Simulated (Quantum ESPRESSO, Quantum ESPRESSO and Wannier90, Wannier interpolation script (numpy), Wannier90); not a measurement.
## 2H CrTe2 monolayer: anisotropy of the anomalous Hall effect

The moments of 2H CrTe2 monolayer are set along different axes. Does the Hall vector follow them, and does its size change?

Main program and level: Quantum ESPRESSO and Wannier90; PBE, plane waves, spinors with spin–orbit coupling; Wannier interpolation.

### 1. The starting structure

The cell holds 3 atoms: 1 Cr and 2 Te. Its edges and angles: a = 3.529 Å, b = 3.529 Å, c = 16.590 Å, α = 90.0°, β = 90.0°, γ = 120.0°. own sheet built from covalent radii, 13 A of vacuum; start for a relaxation. Vacuum lies along c.

 

### 2. Coarse relaxation

The built sheet is only a guess, so atoms and in-plane cell are relaxed first, cheaply: no spin–orbit coupling and a coarse mesh. The height of the cell is held.

relax.in

```
&control
  calculation = 'vc-relax', prefix = 'w', outdir = './tmp', pseudo_dir = './pseudo', forc_conv_thr = 2e-03, etot_conv_thr = 1e-5, nstep = 45
/
&system
  ibrav = 0, nat = 3, ntyp = 2
  ecutwfc = 85
  occupations = 'smearing', smearing = 'fd', degauss = 0.003675
  nspin = 2
  starting_magnetization(1) = 0.321
/
&electrons
  conv_thr = 1e-09, mixing_beta = 0.4, electron_maxstep = 100
/
&ions
/
&cell
  cell_dofree = '2Dxy', press_conv_thr = 2.0
/
CELL_PARAMETERS angstrom
 3.5289800000 0.0000000000 0.0000000000
 -1.7644900000 3.0561860000 0.0000000000
 0.0000000000 0.0000000000 16.5900000000
ATOMIC_SPECIES
 Cr 1.0 Cr.upf
 Te 1.0 Te.upf
ATOMIC_POSITIONS crystal
 Cr 0.0000000000 0.0000000000 0.5000000000
 Te 0.3333333300 0.6666666700 0.6081270800
 Te 0.3333333300 0.6666666700 0.3918729200
K_POINTS automatic
 5 5 1 0 0 0
```

The run is started by

```
$ OMP_NUM_THREADS=1 mpirun -n 4 pw.x -nk 4 -in relax.in > relax.out
```

The program printed:

```text
[excerpt: banner, timings and solver notes left out]
Program PWSCF v.7.5 starts
     bravais-lattice index     =            0
     lattice parameter (alat)  =       6.6688  a.u.
     unit-cell volume          =    1207.4578 (a.u.)^3
     number of atoms/cell      =            3
     number of atomic types    =            2
     number of electrons       =        46.00
     number of Kohn-Sham states=           28
[...]
Called by *egterg:
     Called by h_psi:
                                        0.00s GPU  (    1263 calls)
     General routines
     Parallel routines
=------------------------------------------------------------------------------=
   JOB DONE.
=------------------------------------------------------------------------------=
=------------------------------------------------------------------------------=
   JOB DONE.
=------------------------------------------------------------------------------=
[key lines of the parts left out:]
!    total energy              =    -597.45899252 Ry
total magnetization       =     2.03 Bohr mag/cell
the Fermi energy is     1.3377 ev
convergence has been achieved in  17 iterations
```

The job ended after 4.9 min (4 MPI ranks of Arm Neoverse V1, shared host).

Over 8 geometries the lattice constant goes from 3.529 to 3.660 Å and the thickness between the outer atoms from 3.59 to 3.41 Å; the total force ends at 0.0055 eV/Å.

### 3. Relaxation

A finer mesh and a tighter force limit carry the relaxation on; a new start also renews the basis for the changed cell.

relax.in

```
&control
  calculation = 'vc-relax', prefix = 'w', outdir = './tmp', pseudo_dir = './pseudo', forc_conv_thr = 4e-04, etot_conv_thr = 1e-5, nstep = 45
/
&system
  ibrav = 0, nat = 3, ntyp = 2
  ecutwfc = 85
  occupations = 'smearing', smearing = 'fd', degauss = 0.003675
  nspin = 2
  starting_magnetization(1) = 0.321
/
&electrons
  conv_thr = 1e-09, mixing_beta = 0.4, electron_maxstep = 100
/
&ions
/
&cell
  cell_dofree = '2Dxy', press_conv_thr = 0.5
/
CELL_PARAMETERS angstrom
 3.6596097305 0.0000000000 0.0000000000
 -1.8298048652 3.1693149945 0.0000000000
 0.0000000000 0.0000000000 16.5900000000
ATOMIC_SPECIES
 Cr 1.0 Cr.upf
 Te 1.0 Te.upf
ATOMIC_POSITIONS crystal
 Cr 0.0000000000 0.0000000000 0.5000000000
 Te 0.3333333333 0.6666666667 0.6028388206
 Te 0.3333333333 0.6666666667 0.3971611794
K_POINTS automatic
 7 7 1 0 0 0
```

The program printed:

```text
[excerpt: banner, timings and solver notes left out]
[banner, memory and clock lines left out]
     bravais-lattice index     =            0
     lattice parameter (alat)  =       6.9157  a.u.
     unit-cell volume          =    1298.5036 (a.u.)^3
     number of atoms/cell      =            3
     number of atomic types    =            2
     number of electrons       =        46.00
[...]
0.00000327  -0.00000000   0.00000000            0.48       -0.00        0.00
  -0.00000000   0.00000327   0.00000000           -0.00        0.48        0.00
   0.00000000   0.00000000  -0.00000433            0.00        0.00       -0.64
     XML data file, charge density, pseudopotentials, collected wavefunctions
                                        0.00s GPU  (    1193 calls)
                                        0.00s GPU  (    1193 calls)
[key lines of the parts left out:]
!    total energy              =    -597.46043069 Ry
total magnetization       =     2.02 Bohr mag/cell
the Fermi energy is     1.2839 ev
convergence has been achieved in  16 iterations
```

Wall time 5.3 min (4 MPI ranks); 21 min of CPU time.

Over 6 geometries the lattice constant goes from 3.660 to 3.665 Å and the thickness between the outer atoms from 3.41 to 3.40 Å; the total force ends at 0.0031 eV/Å.

### 4. The state with spin–orbit coupling, Quantum ESPRESSO

Anomalous and spin Hall currents need spin–orbit coupling here, so the states are spinors from the start. The run fixes the density and the energy scale for the windows of the Wannier step. With the coupling on, the direction of the moments lowers the symmetry and decides which components may be finite.

Starting order: parallel moments, majority spin along (0.00, 0.00, 1.00).

scf.in

```
&control
  calculation = 'scf', prefix = 'w', outdir = './tmp', pseudo_dir = './pseudo'
/
&system
  ibrav = 0, nat = 3, ntyp = 2
  ecutwfc = 80
  occupations = 'smearing', smearing = 'mv', degauss = 0.009996
  nbnd = 59
  noncolin = .true., lspinorb = .true.
  starting_magnetization(1) = 0.321, angle1(1) = 0.0000, angle2(1) = 0.0000
/
&electrons
  conv_thr = 1e-09, mixing_beta = 0.2, mixing_mode = 'plain', electron_maxstep = 100
/
CELL_PARAMETERS angstrom
 3.66545526 0.00000000 0.00000000
 -1.83272763 3.17437737 0.00000000
 0.00000000 0.00000000 16.59000000
ATOMIC_SPECIES
 Cr 1.0 Cr.upf
 Te 1.0 Te.upf
ATOMIC_POSITIONS crystal
 Cr -0.00000000 -0.00000000 0.50000000
 Te 0.33333333 0.66666667 0.60252612
 Te 0.33333333 0.66666667 0.39747388
K_POINTS automatic
 7 7 1 0 0 0
```

The run is started by

```
$ OMP_NUM_THREADS=1 mpirun -n 4 pw.x -nk 4 -in scf.in > scf.out
```

The program printed:

```text
[excerpt: banner, timings and solver notes left out]
[banner, memory and clock lines left out]
     bravais-lattice index     =            0
     lattice parameter (alat)  =       6.9267  a.u.
     unit-cell volume          =    1302.6552 (a.u.)^3
     number of atoms/cell      =            3
     number of atomic types    =            2
     number of electrons       =        46.00
[...]
xc contribution           =    -124.90390989 Ry
     ewald contribution        =     442.91201177 Ry
     total magnetization       =     0.00    -0.00     2.07 Bohr mag/cell
     absolute magnetization    =     3.38 Bohr mag/cell
     convergence has been achieved in  17 iterations
     XML data file, charge density, pseudopotentials, collected wavefunctions
                                        0.00s GPU  (     263 calls)
                                        0.00s GPU  (     263 calls)
[key lines of the parts left out:]
!    total energy              =    -597.24640405 Ry
the Fermi energy is     1.3417 ev
```

The job ended after 3 min (4 MPI ranks; 12 min of CPU time).

Numbers from this step:

```yaml
fermi_energy: 1.342 eV
magnetization: 0, 0, 2.07 μB
absolute_magnetization: 3.38 μB
```

The run ends ferromagnetic, in the typed pattern.

### 5. States on the Wannier mesh

This interface needs every point of a uniform mesh, without symmetry, and many empty states for the outer window.

nscf.in

```
&control
  calculation = 'nscf', prefix = 'w', outdir = './tmp', pseudo_dir = './pseudo', verbosity = 'low'
/
&system
  ibrav = 0, nat = 3, ntyp = 2
  ecutwfc = 80
  occupations = 'smearing', smearing = 'mv', degauss = 0.009996
  nbnd = 122
  noncolin = .true., lspinorb = .true.
  starting_magnetization(1) = 0.321, angle1(1) = 0.0000, angle2(1) = 0.0000
  nosym = .true., noinv = .true.
/
&electrons
  conv_thr = 1e-09, mixing_beta = 0.2, mixing_mode = 'plain', electron_maxstep = 100, diago_full_acc = .true.
/
CELL_PARAMETERS angstrom
 3.66545526 0.00000000 0.00000000
 -1.83272763 3.17437737 0.00000000
 0.00000000 0.00000000 16.59000000
ATOMIC_SPECIES
 Cr 1.0 Cr.upf
 Te 1.0 Te.upf
ATOMIC_POSITIONS crystal
 Cr -0.00000000 -0.00000000 0.50000000
 Te 0.33333333 0.66666667 0.60252612
 Te 0.33333333 0.66666667 0.39747388
K_POINTS crystal
16
 0.0000000000 0.0000000000 0.0000000000 0.06250000
 0.0000000000 0.2500000000 0.0000000000 0.06250000
 0.0000000000 0.5000000000 0.0000000000 0.06250000
 ... (the rest of the uniform mesh)
```

The run is started by

```
$ OMP_NUM_THREADS=1 mpirun -n 4 pw.x -nk 4 -in nscf.in > nscf.out
```

The program printed:

```text
[excerpt: banner, timings and solver notes left out]
[banner, memory and clock lines left out]
     bravais-lattice index     =            0
     lattice parameter (alat)  =       6.9267  a.u.
     unit-cell volume          =    1302.6552 (a.u.)^3
     number of atoms/cell      =            3
     number of atomic types    =            2
     number of electrons       =        46.00
     number of Kohn-Sham states=          122
     kinetic-energy cutoff     =      80.0000  Ry
     charge density cutoff     =     320.0000  Ry
[...]
13.6002  13.6140  13.7025  13.7881  15.2453  15.3716  15.8227  15.8668
    16.6318  16.7060  16.8556  16.8583  16.9547  17.1202  17.2421  17.2623
    17.2635  17.3758  17.7930  17.9904  18.1054  18.1657  18.5745  18.6538
    19.7525  19.8290  20.0525  20.0550  20.2406  20.2793  20.3092  20.4046
    20.4708  20.5045
     the Fermi energy is     1.3610 ev
     (compare with:     1.3417 eV, computed in scf)
     XML data file, pseudopotentials, collected wavefunctions
                                        0.00s GPU  (     216 calls)
                                        0.00s GPU  (     216 calls)
```

Elapsed: 6.1 min, on 4 MPI ranks; 24 min of CPU time.

### 6. The interface to Wannier90

Overlaps between neighbouring points give spreads and the position operator; the spin matrices serve the spin current.

pw2wan.in

```
&inputpp
  outdir = './tmp', prefix = 'w', seedname = 'w'
  write_mmn = .true., write_amn = .true., write_spn = .true., spn_formatted = .true.
/
```

The run is started by

```
$ OMP_NUM_THREADS=1 mpirun -n 4 pw2wannier90.x -in pw2wan.in > pw2wannier90.out
```

The program printed:

```text
[excerpt: banner, timings and solver notes left out]
[banner, memory and clock lines left out]
     Reading nscf_save data
     ./tmp/w.save/
     IMPORTANT: XC functional enforced from input :
     Exchange-correlation= PBE
                           (   1   4   3   4   0   0   0)
     Any further DFT definition will be discarded
     Please, verify this is what you really want
     Reading collected, re-writing distributed wavefunctions
      Spin CASE ( non-collinear )
  Wannier mode is: standalone
  -----------------
  *** Reading nnkp
  -----------------
[...]
0.000000    0.000000    2.263020  2  1  1    1.000000
[... cut ...]
  *** Compute  A projections
  Number of local k points =       16
  AMN calculated
  ---------------
  *** Compute  M
  ---------------
  Number of local k points =       16
  MMN calculated
  ------------------
  *** Compute  Spin
  ------------------
  Number of local k points =       16
  SPIN calculated
  *** Orbital terms are not computed
  *** SHC terms are not computed
  ----------------
  *** Write bands
  ----------------
  *** Plot info is not printed
  *** Parity info is not printed
  ------------
  *** Stop pp
  ------------
     Internal routines:
     Internal routines:
```

The job ended after 44 s (4 MPI ranks; 3 min of CPU time).

### 7. Wannier90

The subspace is chosen for smoothness across the zone with the frozen states kept; with no localisation steps the functions are the projections of the trial orbitals on that subspace.

w.win

```
num_wann = 28
num_bands = 94
exclude_bands = 1-28
dis_win_max = 19.69
dis_froz_max = 4.34
dis_num_iter = 100
dis_conv_tol = 1e-7
dis_mix_ratio = 0.8
num_iter = 0
conv_tol = 1e-6
conv_window = 4
num_print_cycles = 50
guiding_centres = true
spinors = true
spn_formatted = true
write_u_matrices = true
begin projections
f=-0.000000,-0.000000,0.500000:s;d
f=0.333333,0.666667,0.602526:s;p
f=0.333333,0.666667,0.397474:s;p
end projections
begin unit_cell_cart
ang
 3.66545526 0.00000000 0.00000000
 -1.83272763 3.17437737 0.00000000
 0.00000000 0.00000000 16.59000000
end unit_cell_cart
begin atoms_frac
Cr -0.00000000 -0.00000000 0.50000000
Te 0.33333333 0.66666667 0.60252612
Te 0.33333333 0.66666667 0.39747388
end atoms_frac
mp_grid = 4 4 1
begin kpoints
 0.0000000000 0.0000000000 0.0000000000
 0.0000000000 0.2500000000 0.0000000000
 0.0000000000 0.5000000000 0.0000000000
 ... (the rest of the uniform mesh)
end kpoints
```

The run is started by

```
$ OMP_NUM_THREADS=1 mpirun -n 4 wannier90.x w > wannier90.out
```

The program printed:

```text
[excerpt: banners, tables of k-points and intermediate centres left out]
                                    SYSTEM
                                    ------
                              Lattice Vectors (Ang)
                    a_1     3.665455   0.000000   0.000000
                    a_2    -1.832728   3.174377   0.000000
                    a_3     0.000000   0.000000  16.590000
                   Unit Cell Volume:     193.03358  (Ang^3)
                        Reciprocal-Space Vectors (Ang^-1)
                    b_1     1.714162   0.989672  -0.000000
[...]
 All done: wannier90 exiting
```

This step gave:

* gauge-invariant spread: 35.38 Å²
* diagonal spread: 0.08160 Å²
* off-diagonal spread: 13.58 Å²
* total spread: 49.04 Å²

Interpolated by postw90 (geninterp) along a path through the zone, the model misses the run's bands near the Fermi energy by 29 meV r.m.s. (172 meV at most).

(Part 1 of 2 ends here.)

[Logs and program files are shortened in this print: banners, set-up blocks, solver, clock and traceback lines can be left out without a mark of their own.]

[Logs are printed without paths, hosts, clocks, repeated set-up lines and the standing remarks that a program may print on its own settings, such as how far it seeks lower states.]

[Hosts, paths, dates, database ids (printed as entryN), source tags and the programs' standing remarks are cut or masked in the printed files.]

[Where a cell is said to come from a database of computed structures, the database is the Materials Project.]

[Lattice constants of own cells that a recipe calls measured were typed without a cited source.]
